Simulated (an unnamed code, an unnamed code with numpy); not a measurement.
# Si (4H polytype, cell built by hand): band edges, effective masses and transport, part 4 of 4

Wanted: the gap, valleys, effective masses and constant-relaxation-time transport of Si (4H polytype, cell built by hand).

unnamed code; DFT r2SCAN, scalar-relativistic, plane waves, PAW; PAW set soft_1.

So far, gap on the ground-state mesh (eV): step 2 (a first look on a coarse mesh) 0.726; step 3 (relaxing the structure) 0.760; step 5 (bands over the whole zone) 0.760; step 8 (curvature at the band edges) 0.760.

This is not the structure that Si takes at ambient pressure and room temperature (diamond type); it is a model or a phase of other conditions.

### 9. Boltzmann transport at constant relaxation time

The bands are interpolated by star functions and summed on a fine mesh. With rigid bands and one relaxation time τ, the Seebeck coefficient is free of τ and the conductivities scale with it.

This step: DFT r2SCAN, scalar-relativistic, plane waves, PAW; PAW set soft_1 (unnamed code with numpy post-processing).

Numbers from this step:

```
hole density-of-states mass at 300 K     : 0.88 m_e, all valleys
electron density-of-states mass at 300 K : 1.85 m_e, all valleys; rough where light
gap used                                 : 0.7585 eV
```

Rigid bands, constant relaxation time; rows that the mesh does not resolve are left out; y agrees with x. Transport, by row, the first 40 of 48 rows:

```csv
T (K),"doping (cm^-3, + holes)",mu - E_VBM (eV),S x (uV/K),S z (uV/K),sigma/tau x (1/(Ω m s)),sigma/tau z (1/(Ω m s)),kappa_e/tau x (W/(m K s)),kappa_e/tau z (W/(m K s)),S² sigma/tau x (W/(m K² s)),S² sigma/tau z (W/(m K² s)),"R_H, B along z (cm³/C)",Lorenz number (1e-8 V²/K²),conductivity mass (m_e),minority/majority carriers,mean S with tau ~ 1/DOS (uV/K)
300,-1.00e21,1.002,-43.6,-38.3,1.10e20,3.10e19,7.93e14,2.30e14,2.08e11,4.54e10,-0.00181,2.42,0.338,3.00e-19,-16.2
300,-3.00e20,0.8549,-80.5,-86.4,3.59e19,1.13e19,2.30e14,6.55e13,2.33e11,8.44e10,-0.00493,2.11,0.305,3.00e-16,-63.7
300,-1.00e20,0.7878,-156,-178.6,1.25e19,3.39e18,6.72e13,1.76e13,3.05e11,1.08e11,-0.013,1.78,0.297,1.20e-14,-145.1
300,-3.00e19,0.7443,-255.2,-284.6,3.83e18,9.39e17,1.86e13,4.68e12,2.49e11,7.60e10,-0.0418,1.63,0.295,2.20e-13,-245.1
300,-1.00e19,0.7125,-348.9,-380.2,1.28e18,3.05e17,6.05e12,1.50e12,1.56e11,4.40e10,-0.125,1.58,0.294,2.20e-12,-338.9
300,-3.00e18,0.6802,-452.4,-484.3,3.86e17,9.05e16,1.80e12,4.45e11,7.90e10,2.12e10,-0.415,1.56,0.294,2.60e-11,-442.3
300,-1.00e18,0.6515,-546.9,-579.1,1.29e17,3.01e16,5.98e11,1.48e11,3.85e10,1.01e10,-1.24,1.56,0.294,2.40e-10,-536.9
300,-1.00e17,0.5918,-745.3,-777.6,1.29e16,3.00e15,5.97e10,1.47e10,7.15e9,1.82e9,-12.4,1.56,0.294,2.40e-8,-735.3
300,1.00e17,0.1378,666.8,680.3,5.97e15,4.35e15,3.13e10,2.50e10,2.65e9,2.01e9,114,1.79,0.519,2.40e-8,640.8
300,1.00e18,0.0779,468.5,482,5.98e16,4.36e16,3.14e11,2.51e11,1.31e10,1.01e10,11.4,1.8,0.518,2.30e-10,442.6
300,3.00e18,0.0484,374.2,387.5,1.80e17,1.32e17,9.49e11,7.60e11,2.52e10,1.98e10,3.78,1.8,0.516,2.50e-11,348.5
300,1.00e19,0.0138,271.7,284.8,6.05e17,4.48e17,3.25e12,2.62e12,4.47e10,3.63e10,1.12,1.83,0.51,1.90e-12,246.7
300,3.00e19,-0.025,181,193.6,1.85e18,1.41e18,1.04e13,8.58e12,6.08e10,5.30e10,0.356,1.92,0.495,1.40e-13,157.7
300,1.00e20,-0.0921,94.8,106.9,6.34e18,5.26e18,4.01e13,3.52e13,5.70e10,6.01e10,0.0928,2.14,0.471,3.20e-15,72.6
300,3.00e20,-0.2068,49.1,57.2,1.80e19,1.80e19,1.28e14,1.21e14,4.34e10,5.89e10,0.0227,2.33,0.47,1.30e-17,21.2
300,1.00e21,-0.4056,30.2,23.2,5.11e19,4.59e19,3.67e14,3.20e14,4.65e10,2.46e10,0.00652,2.37,0.571,1.80e-21,13.8
600,-1.00e21,0.9908,-82.4,-71.2,1.09e20,3.06e19,1.47e15,4.02e14,7.37e11,1.55e11,-0.00188,2.25,0.341,2.50e-10,-42.7
600,-3.00e20,0.8374,-145.8,-143.2,3.49e19,1.06e19,4.26e14,1.13e14,7.42e11,2.16e11,-0.00529,2,0.316,1.60e-8,-110.3
600,-1.00e20,0.7512,-229.6,-236.1,1.20e19,3.49e18,1.32e14,3.36e13,6.31e11,1.94e11,-0.0147,1.81,0.308,2.60e-7,-200.8
600,-3.00e19,0.6788,-330.2,-340.5,3.63e18,1.03e18,3.81e13,9.60e12,3.96e11,1.19e11,-0.0478,1.73,0.306,3.50e-6,-303.7
600,-1.00e19,0.6192,-424.1,-435.4,1.21e18,3.42e17,1.26e13,3.18e12,2.18e11,6.47e10,-0.142,1.71,0.305,3.30e-5,-398.1
600,-3.00e18,0.556,-527.2,-538.3,3.65e17,1.02e17,3.87e12,1.04e12,1.01e11,2.97e10,-0.473,1.76,0.305,3.80e-4,-500.8
600,-1.00e18,0.499,-619.1,-625.3,1.22e17,3.44e16,1.60e12,6.08e11,4.68e10,1.34e10,-1.4,2.28,0.304,0.0034,-587.2
600,-1.00e17,0.392,-639.4,-407.1,1.71e16,5.69e15,2.64e12,1.83e12,6.98e9,9.42e8,-5.8,29.8,-,0.21,-356.9
600,1.00e17,0.3119,234.6,531.3,1.11e16,7.34e15,3.93e12,1.45e12,6.09e8,2.07e9,32.7,52.6,-,0.21,508.4
600,1.00e18,0.2046,536.8,560.2,6.20e16,5.10e16,1.35e12,7.76e11,1.79e10,1.60e10,9.36,3.31,0.485,0.0034,507.4
600,3.00e18,0.1472,452.4,469.3,1.84e17,1.52e17,2.23e12,1.80e12,3.77e10,3.36e10,3.16,2,0.487,3.70e-4,416
600,1.00e19,0.0823,350.5,366.5,6.14e17,5.11e17,6.82e12,5.86e12,7.55e10,6.87e10,0.942,1.87,0.486,3.20e-5,313.2
600,3.00e19,0.0179,258.2,273.6,1.85e18,1.56e18,2.08e13,1.80e13,1.23e11,1.17e11,0.306,1.89,0.483,3.00e-6,220.2
600,1.00e20,-0.0704,163.7,176.7,6.13e18,5.46e18,7.43e13,6.43e13,1.64e11,1.70e11,0.0838,2,0.477,1.70e-7,122.8
600,3.00e20,-0.1917,98.2,100.3,1.74e19,1.70e19,2.36e14,2.02e14,1.68e11,1.71e11,0.0231,2.17,0.489,5.30e-9,49.3
600,1.00e21,-0.3983,57.6,40.2,5.05e19,4.40e19,7.01e14,5.54e14,1.68e11,7.13e10,0.00662,2.25,0.583,2.90e-11,20
900,-1.00e21,0.9735,-114.8,-105.5,1.07e20,2.94e19,1.98e15,5.82e14,1.41e12,3.28e11,-0.00195,2.07,0.348,3.40e-7,-71.4
900,-3.00e20,0.8049,-193.7,-186.9,3.38e19,9.85e18,5.92e14,1.62e14,1.27e12,3.44e11,-0.00571,1.93,0.327,1.00e-5,-148.8
900,-1.00e20,0.696,-280.7,-277.8,1.15e19,3.34e18,1.93e14,5.17e13,9.06e11,2.58e11,-0.0163,1.85,0.321,1.20e-4,-239
900,-3.00e19,0.5944,-380.9,-378.1,3.48e18,1.01e18,6.07e13,1.82e13,5.06e11,1.44e11,-0.053,1.95,0.319,0.0015,-339
900,-1.00e19,0.5077,-466.1,-448.3,1.19e18,3.46e17,3.07e13,1.51e13,2.58e11,6.96e10,-0.152,3.13,0.315,0.014,-410.3
900,-3.00e18,0.4225,-495.3,-368,4.21e17,1.36e17,3.94e13,2.78e13,1.03e11,1.84e10,-0.341,12.1,-,0.12,-340.1
900,-1.00e18,0.3723,-393.7,-110.8,2.55e17,1.01e17,5.80e13,3.62e13,3.96e10,1.24e9,-0.222,27.6,-,0.44,-104.8
900,-1.00e17,0.3437,-255.9,85.4,2.12e17,1.01e17,6.82e13,3.62e13,1.39e10,7.37e8,0.175,36.5,-,0.92,73.1
```

Mean of the diagonal. Table of Seebeck coefficient by p-type doping:

| p-type doping (cm^-3) | 300 K (μV/K) | 600 K (μV/K) | 900 K (μV/K) |
| --- | --- | --- | --- |
| 1.0e17 | 671 | 334 | -101 |
| 1.0e18 | 473 | 545 | 79.2 |
| 3.0e18 | 379 | 458 | 312 |
| 1.0e19 | 276 | 356 | 382 |
| 3.0e19 | 185 | 263 | 312 |
| 1.0e20 | 98.8 | 168 | 217 |
| 3.0e20 | 51.8 | 98.9 | 139 |
| 1.0e21 | 27.8 | 51.8 | 74.9 |

Density of states against energy, zero at the valence-band maximum; read off at these points:

```
energy (eV)  density of states (states/eV/cell)
      -1.50                                4.17
      -1.40                                3.63
      -1.30                                3.06
      -1.20                                2.40
      -1.10                                2.25
      -1.00                                1.81
      -0.90                                1.75
      -0.80                                1.50
      -0.70                                1.20
      -0.60                                1.21
      -0.50                               0.924
      -0.40                               0.751
      -0.30                               0.570
      -0.20                               0.361
      -0.10                               0.212
       0.00                               0.046
       0.10                                   0
       0.20                                   0
       0.30                                   0
       0.40                                   0
       0.50                                   0
       0.60                                   0
       0.70                                   0
       0.80                               0.599
       0.90                               0.729
       1.00                                1.09
       1.10                                1.24
       1.20                                1.47
       1.30                                1.42
       1.40                                1.81
       1.50                                2.40
       1.60                                3.18
       1.70                                4.08
       1.74                                4.83
       1.80                                4.27
       1.90                                5.09
       2.00                                5.08
       2.02                                5.43
       2.10                                4.78
       2.20                                5.73
       2.22                                6.04
```

The hot, lightly doped rows show conduction by both carriers. Its onset is set by the gap, which a semilocal level does not get right.

Settings: bands on 18×18×4 points, 758 star functions (5 a point), sums on 108×108×28; no shift of the gap.

The thermal density-of-states mass of electrons, 1.9 mₑ, agrees with 1.9 mₑ from the curvature and the valley count.

### 10. What came out

* gap: 0.758 eV, indirect
* valence-band maximum: Γ
* conduction-band minimum: Γ–M at 0.91
* electron masses (mₑ): 0.118, 1.16, 1.49
* electron valleys: 6
* hole masses along [100], from the top branch down (mₑ): 0.743, 0.132
* hole masses along [001], from the top branch down (mₑ): 0.59, 0.59
* Seebeck coefficient at 300 K, n-type 1e19 cm⁻³ (x, y, z): -349, -349, -380 µV/K
* Seebeck coefficient at 300 K, p-type 1e19 cm⁻³ (x, y, z): 272, 272, 285 µV/K

In words: Si (4H polytype, cell built by hand) has an indirect gap of 0.76 eV at this level, from Γ to Γ–M at 0.91, with conductivity masses of 0.30 mₑ (from the curvature) for electrons and 0.52 mₑ (thermal average) for holes. The conduction valley is strongly anisotropic: its heaviest mass is 13 times its lightest. The valence top is 2-fold degenerate, so holes have several branches whose masses depend on direction. At 1e20 cm⁻³ and 300 K the power factor over τ is larger for electrons, by a factor of 4.1; equal relaxation times are assumed, which favours heavy bands. At low doping and high temperature, carriers excited across this gap cut the Seebeck coefficient and raise the Lorenz number. Between 1e17 and 1e18 cm⁻³ the Seebeck coefficient of holes falls by 198 µV/K, the (k/e) ln 10 = 198 µV/K a decade of a non-degenerate gas. The Lorenz number goes from 1.79 there (1.86 for one parabolic band at constant τ) to 2.37 at 1e21 cm⁻³, near the degenerate limit of 2.44, in 1e-8 V²/K². At 300 K and 1e18 cm⁻³ the electrons give a Lorenz number of 1.56e-8 V²/K², against 1.86e-8 for one parabolic band: bands that are flat along one direction or narrow against kT pull it down (1.49e-8 in two dimensions). Semilocal functionals usually give gaps that are too small, and light masses that are too light along with them. The PAW files were made for PBE, whichever functional acts on the valence electrons. The cell was built by hand with ideal stacking and relaxed free-standing, without a substrate.

Wall times in the study that this comes from, which may hold more runs than are used here (unnamed code, r2SCAN, Si, 8 atoms, cutoff 500 eV), all on 4 threads of Intel Xeon at 2.50GHz (Skylake/Cascade Lake), shared host:

| run | k-mesh | dense mesh | runs | wall time |
| --- | --- | --- | --- | --- |
| SCF | 6×6×2 | – | 1 | 8.1 s |
| cell relaxation | 9×9×2 | – | 2 | 28 to 59 s each |
| SCF, dense-mesh levels and bands, from a saved state | 9×9×2 | 18×18×4 | 1 | 42 s |
| SCF and states at listed k-points, from a saved state | 9×9×2 | – | 3 | 13 to 49 s each |

Each time is that of one step. Some steps read the files of earlier runs, which need not all be listed here.

[Launcher and loader lines and one remark on files are left out of these logs.]

[Logs are printed without paths, hosts, clocks, repeated set-up lines and the standing remarks that a program may print on its own settings, such as how far it seeks lower states.]

[Hosts, paths, dates, database ids (printed as entryN), source tags and the programs' standing remarks are cut or masked in the printed files.]
